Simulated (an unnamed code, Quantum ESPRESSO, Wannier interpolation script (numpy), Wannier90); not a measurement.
# free-standing triangular Ti monolayer, spacing 2.904 A: anisotropy of the anomalous Hall effect

The moments of free-standing triangular Ti monolayer, spacing 2.904 A are set along different axes. Does the Hall vector follow them, and does its size change?

Method: PBE, plane waves, spinors with spin–orbit coupling; Wannier interpolation on the unnamed code's states.

## 1. The starting structure

The cell holds 1 atom: 1 Ti. Cell: a = 2.904 Å, b = 2.904 Å, c = 14.000 Å, α = 90.0°, β = 90.0°, γ = 120.0°. model lattice. Vacuum lies along c.

 

## 2. The state with spin–orbit coupling, the unnamed code

Anomalous and spin Hall currents need spin–orbit coupling here, so the states are spinors from the start. The run fixes the density and the energy scale for the windows of the Wannier step. With the coupling on, the direction of the moments lowers the symmetry and decides which components may be finite. A path through the zone is solved too, as a test for the model.

Starting order: parallel moments, majority spin along (0.00, 0.00, 1.00).

input.yaml reads:

```yaml
crystal:
  lattice:
    - [2.904, 0.0, 0.0]
    - [-1.452, 2.514938, 0.0]
    - [0.0, 0.0, 14.0]
  atoms:
    - { symbol: Ti, position: [0.0, 0.0, 0.5], spin: 1.0, spin_axis: [0.0, 0.0, 1.0] }
kpoints:
  mp_grid: { grid: [8, 8, 1] }
  band_path:
    path:
      - [0.0, 0.0, 0.0]
      - [0.499999983, 2.26e-08, 0.0]
      - [0.333333322, 0.3333333672, 0.0]
      - [0.0, 0.0, 0.0]
    npoints: 15
scf:
  occupations: { method: fermi_dirac, width: 0.05 }
  n_extra_bands: 16
  max_iter: 120
hamiltonian:
  xc: pbe
  pseudopotentials: { kind: nc_fr }
magnetization:
  noncollinear: true
  spin_orbit: true
basis:
  ecutwfc: 910.0
output:
  write_bands: true
  eigenvalues: true
checkpoint:
  write: ck
```

Started as:

```bash
> dft run input.yaml --threads 2 --pin off --max-ram 6144MiB --backend cpu --events-out ev --progress --plain --runs-dir out
```

Numbers of over 12 decimals in the logs are rounded to 6 here.

What it wrote:

```text
Warning: basis.ecutwfc = 910 eV is below the records' recommended 1142.878222 eV, and the density's cutoff is lower with it unless basis.ecutrho_ratio is high enough to keep the records' density cutoff: compare with a run at a higher cutoff
scf.n_extra_bands = 16 over 12 filled bands (N_el = 12.0): the run solves 28 bands
Engine: dft, aarch64-unknown-linux-gnu
Pseudopotentials: kind: nc_fr
[...]
k-point 0: bands = [... 8 lower, -5.6837, -4.3428, -1.8209, -1.4232, -0.5971, -0.5601, -0.5026, -0.0485, ... 12 higher]
  k-point 1: bands = [... 8 lower, -5.2266, -3.8817, -1.6175, -1.5409, -0.8517, -0.2919, -0.2806, -0.0882, ... 12 higher]
  k-point 2: bands = [... 8 lower, -4.0532, -2.7037, -1.8595, -1.4413, -0.9515, -0.3036, -0.0770, 0.3795, ... 12 higher]
  k-point 9: bands = [... 8 lower, -2.0646, -1.7425, -1.1758, -0.9108, -0.7276, -0.1446, -0.0930, 0.1794, ... 12 higher]
[key lines of the parts left out:]
SCF converged after 29 iterations
Magnetization: |M| = 2.2972 μB,  M = (-0.0000, +0.0000, +2.2972) μB
Free energy (F): -1612.956280 eV
Fermi energy:    -0.776623 eV
```

The job ended after 46 s (2 threads of Arm Neoverse V2, shared host; peak memory 0.72 GiB).

Numbers from this step:

* Fermi energy: -0.7766 eV
* magnetization: 2.297 μB

The run ends ferromagnetic, in the typed pattern.

The cutoff lies under the one recommended for these potentials, to save time; total energies need not be converged at it.

## 3. Wannier functions

The dense sums are done on a tight-binding model made from this coarse mesh. The frozen window covers the Fermi energy, where the model has to be best; the outer window reaches high to give the trial orbitals states to project on.

Trial orbitals: Ti 4s, Ti 4p and Ti 3d (18 spinor functions). The windows are counted from the Fermi energy of the run before: outer to 38.0 eV above it, frozen to 3.0 eV.

input.yaml, the sections that differ from step 2:

```yaml
kpoints:
  mp_grid: { grid: [8, 8, 1] }
checkpoint:
  read: ck
  post_process_only: true
output:
  wannier:
    kmesh: [5, 5, 1]
    projections:
      - { species: Ti, l: s, shell: 4 }
      - { species: Ti, l: p, shell: 4 }
      - { species: Ti, l: d, shell: 3 }
    seedname: w
    disentanglement:
      window: [-5.83, 37.22]
      frozen_window: [-5.83, 2.22]
      conv_tol: 1.0e-07
      mix: 1.0
    minimise: true
    conv_tol: 1.0e-05
    max_iter: 1500
    write_tb: true
    ahc: { kmesh: [20, 20, 1], sigma_tolerance_s_per_cm: 10.0 }
# crystal, scf, hamiltonian, magnetization, basis: as in step 2
```

What it wrote:

```text
[...]
Ti: the file doesn't list 4p, so it is added from the neutral free atom
[...]
Crystal: 1 atoms, lattice volume = 102.247 Å³
Basis set: ecut = 910 eV, 6375 PW (Γ)
Bands: 28, of which v1, the nominal top of the filled ones, is band 12 counted from 1 (11 counted from 0)
Symmetry: 12 space group operations + 12 with time reversal
[...]
k-points: 10 of 64 (time reversal used)
[...]
WARN: <dir> 56 periodic images of 56 elements of H(R) lie 4.88e-4 to 1.95e-3 Å beyond their element's nearest image, near the 9.77e-4 Å window within which an element is shared among its images; whether they share it moves the interpolated H(k) by 4.6e-3 eV (Frobenius norm, root mean square over the Brillouin zone); at the model's own mesh points H(k) does not change
[key lines of the parts left out:]
Magnetization: |M| = 2.2972 μB,  M = (-0.0000, +0.0000, +2.2972) μB
Free energy (F): -1612.956280 eV
Fermi energy:    -0.776623 eV
```

Wall time 4.3 min (2 threads); peak memory 2 GiB; 8.5 min of CPU time.

This step gave:

```yaml
gauge_invariant_spread: 16.99 Å²
total_spread: 21.62 Å²
line_searches_of_the_spread: 59
subspace_iterations: 60
mean_miss_of_frozen_states_between_mesh_points: 0.03150 eV
```

## 4. Interpolation on dense meshes

The Berry curvature peaks sharply where spin–orbit coupling splits states near the Fermi energy, so the sum is repeated on finer meshes, and a temperature smooths the occupation step.

A script picks the subspace from the projections, lowers the spread by a short descent, and takes spin and orbital operators from the orthonormalised projections. Pairs of states closer than 0.02 eV are damped in the spin and orbital sums (the key broadening serves the optics alone). Meshes are rounded to multiples of the Wannier mesh, and the results are averaged over the point group, which imposes its zeros and equalities. The tops of the windows are set anew from the energies on the Wannier mesh. The cell holds 14.0 Å along the normal, vacuum included. Logs give S/cm of that cell; tables and results give the sheet's conductance, and components with a current or field along the normal have no meaning. The axis is that of the majority spin, which the programs print as a positive magnetization.

berry.in reads:

```
seed = w
model = projections
fermi_energy = -0.77662
temperature = 100
threads = 2
electrons = 4
moments = -0.000 -0.000 1.358
meshes = 65 65 1  140 140 1  210 210 1
reduce_mesh = true
outer_window = -5.83 36.94
frozen_window = -5.83 2.22
subspace_iterations = 15
spread_steps = 150
start = atomic
broadening = 0.05
plane = -0.5 -0.5 -0.0  1 0 0  0 1 0
plane_points = 61
node_window = 0.2
node_mesh = 14
tight_binding_limit = true
bands_file = bands.tsv
path = 0 0 0  0.49999998 2.26e-08 0  0.33333332 0.33333337 0  0 0 0
check_window = 1.5
```

Started as:

```bash
> python berry.py berry.in
```

What it wrote:

```text
Wannier interpolation of Berry-phase quantities

 bands 149, functions 18, k-points 25 (5 5 1), neighbours 8
 states in the outer window: 107 to 140; frozen: 10 to 13
 subspace: Omega_I = 16.8205 A^2 after 15 iterations; least singular value of the projections 7.31e-02; spread descent 150 steps; share on the trial orbitals 0.9510
 total spread 23.2720 A^2
   n      centre (A)                     spread (A^2)
   1   -0.0869   -0.0443    8.1141     1.6742
   2   -0.1460   -0.1813    8.0227     1.4203
   3   -0.0743   -0.0379    5.8835     1.6799
   4   -0.1330   -0.1695    5.9668     1.4207
   5    0.3092   -0.0026    7.0655     1.9940
   6    0.6273   -0.0421    7.0435     1.6901
[...]
sums are averaged over 24 operations of the point group (12 with time reversal)
 Fermi level of the model for 4 electrons at 100 K: -0.8373 eV (-61 meV from the typed one)

 bands on the path within 1.5 eV of the Fermi level: miss against the run's own, r.m.s. 24.9 meV, largest 111 meV (685 levels)
 model ready after 4 s

 anomalous Hall conductivity at the Fermi level (S/cm)
   mesh            T = 0: yz          zx          xy    |  T: yz          zx          xy       seconds   points summed
   65   65    1          0.0         0.0        51.0  |         0.0         0.0        54.9       1.1      4225
  140  140    1          0.0         0.0        75.1  |         0.0         0.0        88.2       0.6      2000
  210  210    1          0.0         0.0        54.7  |         0.0         0.0        53.1       1.1      4225
 mesh 65 65 1: spin Hall z:xy x:yz y:zx      -6.2      -1.2    -111.6; orbital     889.2     -15.4     552.9; Nernst   0.000   0.000  -0.331
 mesh 140 140 1: spin Hall z:xy x:yz y:zx      -7.2      -1.2    -166.2; orbital     891.4     -15.3     553.3; Nernst   0.000   0.000  -0.581
 mesh 210 210 1: spin Hall z:xy x:yz y:zx      -6.6      -1.2    -103.9; orbital     894.2     -15.3     556.3; Nernst   0.000   0.000  -0.251
 without the off-diagonal position elements, mesh 140 140 1, at T:         0.0         0.0        84.3
 largest part removed by the averaging on the shifted mesh 65 65 1 (noise of model and mesh): ahc 0, shc 22, ohc 5

 at the Fermi level, T = 100 K: states below 4.000, density of states 1.448 /eV a cell
 anomalous Nernst conductivity yz zx xy (A/(m K)):     0.000     0.000    -0.251
 plasma energies xx yy zz (eV):    3.225    3.225    0.000
 spin moment of the model (muB):    0.000    0.000    2.175
 orbital moment about the atoms (muB):   0.0000   0.0000  -0.0281
 spin Hall conductivity ((hbar/e) S/cm); rows current, columns field
   x         0.0        0.0        0.0
             0.0        0.0       -1.2
             0.0      103.9        0.0
   y         0.0        0.0        1.2
             0.0        0.0        0.0
          -103.9        0.0        0.0
   z         0.0       -6.6        0.0
             6.6        0.0        0.0
             0.0        0.0        0.0
 orbital (atom-centred) Hall conductivity ((hbar/e) S/cm); rows current, columns field
   x         0.0        0.0        0.0
             0.0        0.0      -15.3
             0.0     -556.3        0.0
   y         0.0        0.0       15.3
             0.0        0.0        0.0
           556.3        0.0        0.0
   z         0.0      894.2        0.0
          -894.2        0.0        0.0
             0.0        0.0        0.0
[...]
curvature map on 61 x 61 points: largest |Omega| x y z (A^2)        0.1        0.1       39.2

 touching points of neighbouring bands within 0.2 eV: 2 found (0 s; the search isn't exhaustive)
    k (fractional)              lower band  E-EF (eV)  Chern number
   0.2160   0.3918   0.0000        3      -0.127 line or unresolved
   0.3935   0.2160   0.0000        3      -0.127 line or unresolved

 done after 8 s
```

Wall time 8.7 s (2 threads); peak memory 0.37 GiB.

Counting electrons on the dense mesh moves the Fermi energy by -61 meV from the typed one; the mesh and smearing of the self-consistent run and the miss of the model all enter. All sums of the script use the moved value.

The model follows the run's bands within 1.5 eV of the Fermi energy to 25 meV r.m.s. and 111 meV at worst, inside the 50 and 400 meV that were set as limits.

On the meshes from coarse to fine the Hall conductance at 100 K reads 0.198, 0.319 and 0.192 e²/h. The last step changes it by about 66 %, so the sum is not converged.

On the meshes from coarse to fine the spin Hall component z:xy at 100 K reads -0.022, -0.026 and -0.024 (hbar/e) e²/h. The value is small, and the last step changes it by about 0.002.

T = 100 K, mesh [210, 210, 1]. The anomalous Hall conductivity, xy by shift of the Fermi energy, zero at the neutral filling:

| shift of the Fermi energy (eV) | anomalous Hall conductivity, xy (e²/h) |
| --- | --- |
| -1.50 | 0.02 |
| -1.35 | 0.045 |
| -1.20 | 0.08 |
| -1.05 | 0.257 |
| -0.95 | 0.066 |
| -0.80 | 0.042 |
| -0.65 | 0.108 |
| -0.50 | 0.213 |
| -0.35 | 0.103 |
| -0.20 | 0.077 |
| -0.05 | 0.098 |
| 0.00 | 0.192 |
| 0.05 | 0.261 |
| 0.20 | 0.748 |
| 0.35 | 0.979 |
| 0.50 | 0.335 |
| 0.65 | -0.118 |
| 0.80 | -0.123 |
| 0.95 | -0.205 |
| 1.05 | 0.025 |
| 1.20 | -0.245 |
| 1.35 | -0.164 |
| 1.50 | -0.57 |

T = 100 K, mesh [210, 210, 1]. Spin Hall conductivity, z:xy against shift of the Fermi energy, zero at the neutral filling:

| shift of the Fermi energy (eV) | spin Hall conductivity, z:xy ((hbar/e) e²/h) |
| --- | --- |
| -1.50 | -0.006 |
| -1.35 | -0.018 |
| -1.20 | -0.094 |
| -1.05 | -0.179 |
| -0.95 | -0.028 |
| -0.80 | -0.014 |
| -0.65 | -0.035 |
| -0.50 | -0.095 |
| -0.35 | -0.037 |
| -0.20 | -0.009 |
| -0.05 | -0.014 |
| 0.00 | -0.024 |
| 0.05 | -0.036 |
| 0.20 | -0.233 |
| 0.35 | 0.045 |
| 0.50 | -0.081 |
| 0.65 | -0.091 |
| 0.80 | -0.058 |
| 0.95 | -0.133 |
| 1.05 | -0.059 |
| 1.20 | -0.016 |
| 1.35 | -0.056 |
| 1.50 | 0.008 |

## 5. Self-consistent run, the unnamed code

The moments are set along another axis, and the chain is run anew.

Starting order: parallel moments, majority spin along (1.00, 0.00, 0.00).

input.yaml, the sections that differ from step 3:

```yaml
crystal:
  lattice:
    - [2.904, 0.0, 0.0]
    - [-1.452, 2.514938, 0.0]
    - [0.0, 0.0, 14.0]
  atoms:
    - { symbol: Ti, position: [0.0, 0.0, 0.5], spin: 1.0, spin_axis: [1.0, 0.0, 0.0] }
kpoints:
  mp_grid: { grid: [8, 8, 1] }
  band_path:
    path:
      - [0.0, 0.0, 0.0]
      - [0.499999983, 2.26e-08, 0.0]
      - [0.333333322, 0.3333333672, 0.0]
      - [0.0, 0.0, 0.0]
    npoints: 15
output:
  write_bands: true
  eigenvalues: true
checkpoint:
  write: ck
# scf, hamiltonian, magnetization, basis: as in step 3
```

Started as:

```bash
> dft run input.yaml --threads 2 --pin off --max-ram 6144MiB --backend cpu --events-out ev --progress --plain --runs-dir out
```

What it wrote:

```text
[...]
Crystal: 1 atoms, lattice volume = 102.247 Å³
Basis set: ecut = 910 eV, 6375 PW (Γ)
Bands: 28, of which v1, the nominal top of the filled ones, is band 12 counted from 1 (11 counted from 0)
Symmetry: 4 space group operations + 4 with time reversal
[...]
k-points: 21 of 64
Projection manifold: j_resolved (fully-relativistic pseudo-atomic orbitals)
[...]
k-point 0: bands = [... 8 lower, -5.6837, -4.3429, -1.8209, -1.4232, -0.5789, -0.5789, -0.5026, -0.0485, ... 12 higher]
  k-point 1: bands = [... 8 lower, -5.2266, -3.8818, -1.6178, -1.5406, -0.8513, -0.2921, -0.2815, -0.0880, ... 12 higher]
  k-point 2: bands = [... 8 lower, -4.0532, -2.7038, -1.8596, -1.4412, -0.9513, -0.3038, -0.0774, 0.3792, ... 12 higher]
  k-point 20: bands = [... 8 lower, -1.9302, -1.9103, -1.8491, -0.5925, -0.5208, -0.4979, -0.3185, -0.2858, ... 12 higher]
[key lines of the parts left out:]
SCF converged after 29 iterations
Magnetization: |M| = 2.2970 μB,  M = (+2.2970, -0.0000, -0.0000) μB
Free energy (F): -1612.956218 eV
Fermi energy:    -0.776578 eV
```

Elapsed: 70 s, on 2 threads; peak memory 0.79 GiB; 2.3 min of CPU time.

Read from the output:

* Fermi energy: -0.7766 eV
* magnetization: 2.297 μB

The run ends ferromagnetic, in the typed pattern.

[end of part 1 of 2]

[Logs and program files are shortened in this print: banners, set-up blocks, solver, clock and traceback lines can be left out without a mark of their own.]

[Logs are printed without paths, hosts, clocks, repeated set-up lines and the standing remarks that a program may print on its own settings, such as how far it seeks lower states.]

[Hosts, paths, dates, database ids (printed as entryN), source tags and the programs' standing remarks are cut or masked in the printed files.]

[Where a cell is said to come from a database of computed structures, the database is the Materials Project.]

[Lattice constants of own cells that a recipe calls measured were typed without a cited source.]

[This study's Quantum ESPRESSO runs used version 7.5.]
